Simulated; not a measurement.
# Al chain started as a strip of triangles: period, moment and channels by functional, part 3 of 4

Wanted: the relaxed geometry and the open channels of the Al chain started as a strip of triangles, by several methods.

DFT PBE, plane waves, PAW; relaxation of a chain's period (the session's first sound run).

So far, conductance of the lead as this run defines it (G₀): step 3 (the perfect wire, level PBE, cutoff 420 eV) 2.00; step 5 (LDA, another cell) 2.00.

**7. Bands of the perfect wire, level r2SCAN, cutoff 500 eV**

This step: DFT r2SCAN, plane waves, PAW; channels and complex bands of a perfect chain.

The channels are counted again under r2SCAN, at the period that it gave. Its window is narrower, to save time.

Input file input.yaml:

```yaml
crystal:
  lattice:
    - [9.0, 0.0, 0.0]
    - [0.0, 7.5, 0.0]
    - [0.0, 0.0, 2.4449165142]
  atoms:
    - { symbol: Al, position: [0.36718697, 0.5, 0.0] }
    - { symbol: Al, position: [0.63281303, 0.5, 0.5] }
kpoints:
  mp_grid: { grid: [1, 1, 33] }
  band_path: { path: ["Γ", Z], npoints: 60 }
scf:
  occupations: { method: fermi_dirac, width: 0.05 }
hamiltonian:
  xc: r2scan
output:
  transmission:
    e_range: [-0.7, 0.7]
    de: 0.035
    kmesh: [1, 1]
    reduced_basis: true
    leads: [[0, 0]]
  dos: { projected: true, e_range: [-6, 4] }
```

Launch:

```bash
dft run input.yaml --threads 4 --pin off --max-ram 8192MiB --backend cpu --events-out ev --progress --plain --runs-dir out
```

Numbers of over 12 decimals in the logs are rounded to 6 here.

Output:

```text
[...]
Crystal: 2 atoms, lattice volume = 165.032 Å³
Basis set: ecut = 500 eV, 4219 PW (Γ), exchange–correlation on 288×240×72 points (64 copies of the dense FFT grid, shifted against one another)
Bands: 7, of which v1, the nominal top of the filled ones, is band 3 counted from 1 (2 counted from 0)
Symmetry: 8 space group operations
[...]
k-points: 17 of 33
[...]
Fermi energy:    -1.724764 eV
[...]
--- Band table (eV; the first three rows and the last of 17) ---
[...]
--- Transmission ---
  basis      : 711 plane waves across, 4 finite elements along
  points     : 1, standing for a mesh of 1 x 1
[...]
crystal 0  : Al2, at the sites [0, 0], period 2.4449 Å: whole cells are its period
[...]
filled         : 9.3 meV under the level at which it is neutral
    channels       : 2.000000e0 a spin
[...]
[key lines of the parts left out:]
SCF converged after 6 iterations
Free energy (F): -1078.529943 eV
```

It took 26 s on 4 threads of Arm Neoverse N1, shared host; peak memory 0.84 GiB.

At the computed energy nearest the Fermi level there are 2 channels a spin, and the thermal average gives 2.00 G₀.

**8. The relaxed wire**

This step: DFT RPBE, plane waves, PAW; relaxation of a chain's period.

The relaxation is repeated under another functional. RPBE strengthens the exchange enhancement and tends to longer, weaker bonds than PBE.

Input file input.yaml:

```yaml
crystal:
  lattice:
    - [9.0, 0.0, 0.0]
    - [0.0, 7.5, 0.0]
    - [0.0, 0.0, 2.36797]
  atoms:
    - { symbol: Al, position: [0.387604444, 0.5, 0.0], spin: 0.5 }
    - { symbol: Al, position: [0.612395556, 0.5, 0.5], spin: 0.5 }
magnetization:
  spin_polarized: true
kpoints:
  mp_grid: { grid: [1, 1, 34] }
scf:
  occupations: { method: fermi_dirac, width: 0.05 }
hamiltonian:
  xc: rpbe
relax:
  cell: { fix: [a, b, alpha, beta, gamma] }
  max_steps: 60
```

Output:

```text
[...]
Crystal: 2 atoms, lattice volume = 159.838 Å³
Basis set: ecut = 420 eV, 3085 PW (Γ), exchange–correlation on 128×108×32 points (8 copies of the dense FFT grid, shifted against one another)
Bands: 8, of which v1, the nominal top of the filled ones, is band 3 counted from 1 (2 counted from 0)
Symmetry: 8 space group operations
[...]
0.000000       0.000000       0.011001
  P = ⅓ Tr σ = -0.0645 GPa (-0.645 kbar)
--- Relaxed structure (6 steps of the walk, 6 accepted, 1 SCFs on fresh bases) ---
[...]
cell:  # Å, volume = 166.5477 Å³
    - [9.0, 0.0, 0.0]
    - [0.0, 7.5, 0.0]
    - [0.0, 0.0, 2.467373]
  atoms:
    - { symbol: Al, position: [0.364764, 0.5, 0.0] }
    - { symbol: Al, position: [0.635236, 0.5, 0.500000] }
[key lines of the parts left out:]
SCF converged after 7 iterations
Magnetization: 0.0000 μB (3.0000 up, 3.0000 down)
Free energy (F): -1078.902275 eV
Fermi energy:    -1.562220 eV
```

Elapsed: 14 s, on 4 threads; peak memory 0.38 GiB; 52 s of CPU time.

Relaxation path:

```
step  energy less that of the first step (eV)  largest force component (eV/Å)  pressure (GPa)  volume (Å³)
   1                                   0.0000                          3.2074            4.14       159.84
   2                                  -0.4716                          1.3261            1.59       164.20
   3                                  -0.5964                          0.5457            0.49       166.27
   4                                  -0.6192                          0.2515           -0.25       166.24
   5                                  -0.6288                          0.0199           -0.05       166.55
   6                                  -0.6289                          0.0001           -0.07       166.55
  7*                                  -0.6296                          0.0001           -0.06       166.55
```

Relaxation steps marked * repeat the geometry before them on a plane-wave basis chosen anew for their cell, so energy and pressure can jump there.

The run keeps the 8 symmetry operations that it works with, so distortions that break them were not tested.

| cell as run | before | after | change |
| --- | --- | --- | --- |
| c (Å) | 2.368 | 2.467 | +4.2 % |

The atoms that moved most (Å, along periodic axes as changes of fractional coordinates times the final cell, across vacuum about the mean position):

```csv
atom,dx,dy,dz,length
Al1,-0.206,0.000,0.000,0.206
Al2,0.206,0.000,0.000,0.206
```

The relaxed structure:

```
Al
1.0
     9.00000    0.00000    0.00000
     0.00000    7.50000    0.00000
     0.00000    0.00000    2.46737
Al
2
Direct
  0.36476 0.50000 0.00000
  0.63524 0.50000 0.50000
```

The cell's length comes to 2.467 Å, +0.6 % against the first run, with no moment.

The cell grew by 4.2 % in its periodic edges. From the first step to the last the energy fell by 0.630 eV, across changes of basis, and the largest move was 0.21 Å (Al1 and 1 other atom alike).

**9. The perfect wire, level RPBE, cutoff 420 eV**

This step: DFT RPBE, plane waves, PAW; channels and complex bands of a perfect chain.

The channels are counted again under RPBE, at the period that it gave.

Input file input.yaml:

```yaml
crystal:
  lattice:
    - [9.0, 0.0, 0.0]
    - [0.0, 7.5, 0.0]
    - [0.0, 0.0, 2.467372813]
  atoms:
    - { symbol: Al, position: [0.364764339, 0.5, 0.0] }
    - { symbol: Al, position: [0.635235661, 0.5, 0.5] }
kpoints:
  mp_grid: { grid: [1, 1, 33] }
  band_path: { path: ["Γ", Z], npoints: 60 }
scf:
  occupations: { method: fermi_dirac, width: 0.05 }
hamiltonian:
  xc: rpbe
output:
  transmission:
    e_range: [-2, 2]
    de: 0.035
    kmesh: [1, 1]
    reduced_basis: true
    leads: [[0, 0]]
  dos: { projected: true, e_range: [-6, 4] }
```

Output:

```text
[...]
Crystal: 2 atoms, lattice volume = 166.548 Å³
Basis set: ecut = 420 eV, 3239 PW (Γ)
Bands: 7, of which v1, the nominal top of the filled ones, is band 3 counted from 1 (2 counted from 0)
Symmetry: 8 space group operations
[...]
k-points: 17 of 33
[...]
Fermi energy:    -1.591735 eV
[...]
--- Band table (eV; the first three rows and the last of 17) ---
[...]
--- Transmission ---
  basis      : 595 plane waves across, 4 finite elements along
  points     : 1, standing for a mesh of 1 x 1
[...]
crystal 0  : Al2, at the sites [0, 0], period 2.4674 Å: whole cells are its period
[...]
filled         : 23.9 meV under the level at which it is neutral
    channels       : 2.000000e0 a spin
[...]
[key lines of the parts left out:]
SCF converged after 6 iterations
Free energy (F): -1078.901310 eV
```

The job ended after 30 s (4 threads; peak memory 0.57 GiB; 1.7 min of CPU time).

At the computed energy nearest the Fermi level there are 2 channels a spin, and the thermal average gives 2.00 G₀.

**10. The series together**

Times are for 4 threads of Arm Neoverse N1, shared host. The series side by side:

```csv
no.,level,conductance of the lead as this run defines it (G₀),time,memory (GiB)
1,PBE,2.000,29 s,0.53
2,LDA,2.000,22 s,0.49
3,r2SCAN,2.000,26 s,0.84
4,RPBE,2.000,30 s,0.57
```

**11. The relaxed wire, cutoff 570 eV**

This step: DFT PBE, plane waves, PAW (JTH); relaxation of a chain's period.

The same functional on other atomic datasets tests how far the result hangs on the treatment of the cores. Against the first PBE run of this kind, the cutoff is 570 eV against 420.

Input file input.yaml:

```yaml
crystal:
  lattice:
    - [9.0, 0.0, 0.0]
    - [0.0, 7.5, 0.0]
    - [0.0, 0.0, 2.36797]
  atoms:
    - { symbol: Al, position: [0.387604444, 0.5, 0.0], spin: 0.5 }
    - { symbol: Al, position: [0.612395556, 0.5, 0.5], spin: 0.5 }
magnetization:
  spin_polarized: true
kpoints:
  mp_grid: { grid: [1, 1, 34] }
scf:
  occupations: { method: fermi_dirac, width: 0.05 }
hamiltonian:
  xc: pbe
  pseudopotentials: { kind: paw, source: jth }
relax:
  cell: { fix: [a, b, alpha, beta, gamma] }
  max_steps: 60
```

Output:

```text
[...]
0.000000       0.000000       0.003300
  P = ⅓ Tr σ = -0.0753 GPa (-0.753 kbar)
--- Relaxed structure (5 steps of the walk, 5 accepted, 1 SCFs on fresh bases) ---
[...]
cell:  # Å, volume = 165.6574 Å³
    - [9.0, 0.0, 0.0]
    - [0.0, 7.5, 0.0]
    - [0.0, 0.0, 2.454183]
  atoms:
    - { symbol: Al, position: [0.365826, 0.500000, 0.0] }
    - { symbol: Al, position: [0.634174, 0.500000, 0.5] }
[key lines of the parts left out:]
SCF converged after 6 iterations
Magnetization: -0.0000 μB (3.0000 up, 3.0000 down)
Free energy (F): -1072.714275 eV
Fermi energy:    -1.630605 eV
```

Wall time 17 s (4 threads); peak memory 0.46 GiB.

The cell's length comes to 2.454 Å, +0.0 % against the first run, with no moment.

**12. The relaxed wire**

This step: DFT PBE, plane waves, PAW; relaxation of a chain's period.

No moment formed, so a run without spin should agree; this checks it and saves time.

input.yaml, the sections that differ from step 11:

```yaml
crystal:
  lattice:
    - [9.0, 0.0, 0.0]
    - [0.0, 7.5, 0.0]
    - [0.0, 0.0, 2.36797]
  atoms:
    - { symbol: Al, position: [0.387604444, 0.5, 0.0] }
    - { symbol: Al, position: [0.612395556, 0.5, 0.5] }
hamiltonian:
  xc: pbe
# kpoints, scf, relax: as in step 11
# magnetization: removed
```

Output:

```text
[...]
Crystal: 2 atoms, lattice volume = 159.838 Å³
Basis set: ecut = 420 eV, 3085 PW (Γ), exchange–correlation on 128×108×32 points (8 copies of the dense FFT grid, shifted against one another)
Bands: 7, of which v1, the nominal top of the filled ones, is band 3 counted from 1 (2 counted from 0)
Symmetry: 8 space group operations
[...]
k-points: 18 of 34
[...]
-0.487376       0.000000       0.000000
        0.000000       0.258612       0.000000
        0.000000       0.000000       0.012108
  P = ⅓ Tr σ = -0.0722 GPa (-0.722 kbar)
--- Relaxed structure (5 steps of the walk, 5 accepted, 1 SCFs on fresh bases) ---
[...]
cell:  # Å, volume = 165.6059 Å³
    - [9.0, 0.0, 0.0]
    - [0.0, 7.5, 0.0]
    - [0.0, 0.0, 2.453420]
  atoms:
    - { symbol: Al, position: [0.365809, 0.5, 0.0] }
    - { symbol: Al, position: [0.634191, 0.5, 0.5] }
[key lines of the parts left out:]
SCF converged after 5 iterations
Free energy (F): -1072.830258 eV
Fermi energy:    -1.627042 eV
```

Wall time 4.7 s (4 threads); peak memory 0.36 GiB; 17 s of CPU time.

The cell's length comes to 2.453 Å, +0.0 % against the first run, with spin left out.

**13. Comparing the runs**

Times are for 4 threads of Arm Neoverse N1, shared host. The series side by side:

```csv
no.,level,cell length along the wire (Å),time,memory (GiB)
1,PBE,2.453,12 s,0.38
2,LDA,2.427,11 s,0.35
3,r2SCAN,2.445,62 s,0.75
4,RPBE,2.467,14 s,0.38
5,"PBE, JTH files",2.454,17 s,0.46
6,"PBE, no spin",2.453,4.7 s,0.36
```

**14. With spin-orbit coupling**

This step: DFT PBE, plane waves, fully relativistic PAW; channels of a perfect chain with spin-orbit coupling.

Spin-orbit coupling mixes the spins and splits bands that cross or touch without it, so it can open or close channels. Fully relativistic datasets take the place of the scalar ones. The window is narrow, since spinor matrices are twice as large.

Input file input.yaml:

```yaml
crystal:
  lattice:
    - [9.0, 0.0, 0.0]
    - [0.0, 7.5, 0.0]
    - [0.0, 0.0, 2.4534154109]
  atoms:
    - { symbol: Al, position: [0.365809532, 0.5, 0.0] }
    - { symbol: Al, position: [0.634190468, 0.5, 0.5] }
kpoints:
  mp_grid: { grid: [1, 1, 33] }
  band_path: { path: ["Γ", Z], npoints: 60 }
scf:
  occupations: { method: fermi_dirac, width: 0.05 }
hamiltonian:
  xc: pbe
  pseudopotentials: { kind: paw_fr }
output:
  transmission:
    e_range: [-0.42, 0.42]
    de: 0.035
    kmesh: [1, 1]
    reduced_basis: false
    leads: [[0, 0]]
magnetization:
  noncollinear: true
  spin_orbit: true
```

Output:

```text
[...]
non-collinear run that drives no moment, with spin-orbit: no starting moment large enough to seed its density (crystal.atoms[].spin), no starting occupations that ask for one, no magnetisation constraint and no magnetic field, so the semilocal B_xc is pinned to zero
Crystal: 2 atoms, lattice volume = 165.606 Å³
Basis set: ecut = 420 eV, 3219 PW (Γ)
Bands: 14, of which v1, the nominal top of the filled ones, is band 6 counted from 1 (5 counted from 0)
Symmetry: 8 space group operations + 8 with time reversal
[...]
k-points: 17 of 33
Projection manifold: j_resolved (fully-relativistic pseudo-atomic orbitals)
[...]
SCF iter   1: F=—  HF=-1073.310620 eV  |F-HF|=—  |Δ(HF+E_count)|=         —  Δρ=1.94e-2  dr2=1.50e0  dr2_m=0.00e0 (ungated)  ethr=3.10e-3  |M|=0.00e0 ∫|m|=0.00e0 μB  |m|>n=0.0e0 m-floor=0.0e0 τ_xc=0.0e0  β_m=1.00  ⟨swp⟩=9.8  Hψ=1104  notcnv=0  defer=2
[...]
spin=Noncollinear: LDOS preconditioning applied to the charge; magnetization (m_x, m_y, m_z) channels mix plain (no charge-response kernel on spin).
SCF iter   2: F=—  HF=-1072.856796 eV  |F-HF|=—  |Δ(HF+E_count)|=   4.54e-1  Δρ=8.20e-3  dr2=2.81e-1  dr2_m=0.00e0 (ungated)  ethr=3.10e-3  |M|=0.00e0 ∫|m|=0.00e0 μB  |m|>n=0.0e0 m-floor=0.0e0 τ_xc=0.0e0  β_m=0.88  ⟨swp⟩=3.3  Hψ=344  notcnv=0  defer=30
[...]
SCF iter   7: F=-1072.832146 eV  HF=-1072.832146 eV  |F-HF|=1.55e-9  |Δ(HF+E_count)|=   6.95e-8  Δρ=1.05e-6  dr2=5.08e-9  dr2_m=0.00e0 (ungated)  ethr=1.67e-9  |M|=0.00e0 ∫|m|=0.00e0 μB  |m|>n=0.0e0 m-floor=0.0e0 τ_xc=0.0e0  ⟨swp⟩=9.2  Hψ=668  notcnv=0
SCF 1 converged in 7 iterations: F = -1072.832146 eV  dr2 = 5.08e-9
[...]
transmission: 4 of 4 steps passed
SCF converged after 7 iterations
Magnetization: |M| = 0.0000 μB,  M = (+0.0000, +0.0000, +0.0000) μB
Absolute magnetization: 0.0000 μB (∫|m|)
  site 0: m = (+0.0000, +0.0000, +0.0000) μB, |m| = 0.0000 μB  (R = 1.01 Å)
  site 1: m = (+0.0000, +0.0000, +0.0000) μB, |m| = 0.0000 μB  (R = 1.01 Å)
Free energy (F): -1072.832146 eV
[...]
Internal energy: -1072.825935 eV  (E = F + TS)
E sigma→0 (E₀):  -1072.829041 eV
Entropy (-TS):   -0.006212 eV (-3.106 meV/atom)
Fermi energy:    -1.651542 eV
[...]
--- Band table (eV; the first three rows and the last of 17) ---
  k-point 0: bands = [... 2 lower, -6.7177, -6.7177, -3.1496, -3.1496, -3.0158, -3.0158, -0.7391, -0.7391, ... 4 higher]
  k-point 1: bands = [... 2 lower, -6.6957, -6.6957, -3.1281, -3.1281, -2.9947, -2.9947, -0.7179, -0.7179, ... 4 higher]
  k-point 2: bands = [... 2 lower, -6.6300, -6.6300, -3.0637, -3.0637, -2.9314, -2.9314, -0.6541, -0.6541, ... 4 higher]
  k-point 16: bands = [... 2 lower, -3.8066, -3.8066, -0.7416, -0.7416, -0.1895, -0.1895, 2.3335, 2.3335, ... 4 higher]
--- Transmission ---
  basis      : 595 plane waves across, 4 finite elements along
  points     : 1, standing for a mesh of 1 x 1
[...]
crystal 0  : Al2, at the sites [0, 0], period 2.4534 Å: whole cells are its period
[...]
filled         : 19.1 meV under the level at which it is neutral
    channels       : 4.000000e0 of both spins
[...]
```

Run time: 11 min. Hardware: 4 threads; peak memory 3.9 GiB; 39 min of CPU time.

This step gave:

```
energy at zero smearing                                    : -1072.8290 eV
channels at the energy nearest the Fermi level, both spins : 4
```

The open channels of the lead, both spins stays at 4 for energy from -0.42 to 0.42 eV.

The slowest values at each energy, most degenerate partners merged, listed up to 1.5 1/Å. Im kz of the slowest decaying states against energy, zero at the Fermi level:

| energy (eV) | decay 1 (Å⁻¹) | decay 2 (Å⁻¹) | decay 3 (Å⁻¹) | decay 4 (Å⁻¹) |
| --- | --- | --- | --- | --- |
| -0.420 | 0.114 | 0.614 | 0.922 | 1.05 |
| -0.385 | 0.114 | 0.606 | 0.917 | 1.05 |
| -0.350 | 0.113 | 0.598 | 0.912 | 1.04 |
| -0.315 | 0.112 | 0.589 | 0.907 | 1.04 |
| -0.280 | 0.111 | 0.581 | 0.902 | 1.04 |
| -0.245 | 0.110 | 0.572 | 0.897 | 1.03 |
| -0.210 | 0.108 | 0.564 | 0.892 | 1.03 |
| -0.175 | 0.107 | 0.555 | 0.887 | 1.02 |
| -0.140 | 0.105 | 0.546 | 0.882 | 1.02 |
| -0.105 | 0.103 | 0.537 | 0.876 | 1.01 |
| -0.070 | 0.101 | 0.527 | 0.871 | 1.01 |
| -0.035 | 0.0986 | 0.518 | 0.866 | 1.00 |
| 0.000 | 0.0961 | 0.508 | 0.861 | 0.998 |
| 0.035 | 0.0934 | 0.498 | 0.855 | 0.994 |
| 0.070 | 0.0905 | 0.488 | 0.850 | 0.989 |
| 0.105 | 0.0872 | 0.478 | 0.844 | 0.984 |
| 0.140 | 0.0838 | 0.468 | 0.839 | 0.979 |
| 0.175 | 0.0799 | 0.457 | 0.833 | 0.975 |
| 0.210 | 0.0757 | 0.446 | 0.828 | 0.970 |
| 0.245 | 0.0711 | 0.435 | 0.822 | 0.965 |
| 0.280 | 0.0659 | 0.423 | 0.817 | 0.960 |
| 0.315 | 0.0601 | 0.411 | 0.811 | 0.955 |
| 0.350 | 0.0533 | 0.399 | 0.805 | 0.950 |
| 0.385 | 0.0453 | 0.386 | 0.799 | 0.945 |
| 0.420 | 0.0352 | 0.373 | 0.794 | 0.940 |

Electronic bands along the path, in eV, zero at the Fermi level:

```
  point  band 3  band 4  band 5  band 6  band 7  band 8  band 9  band 10
      Γ   -5.07   -5.07   -1.50   -1.50   -1.36   -1.36    0.91     0.91
halfway   -3.60   -3.60   -0.04   -0.04    0.07    0.07    2.36     2.36
      Z   -2.44   -2.44    1.17    1.17    1.17    1.17    4.32     4.32
```

At the computed energy nearest the Fermi level there are 4 spinor channels, and the thermal average gives 2.00 G₀.

(Continued in part 4 of 4.)

[Logs are printed without paths, hosts, clocks, repeated set-up lines and the standing remarks that a program may print on its own settings, such as how far it seeks lower states.]

[Hosts, paths, dates, database ids (printed as entryN), source tags and the programs' standing remarks are cut or masked in the printed files.]
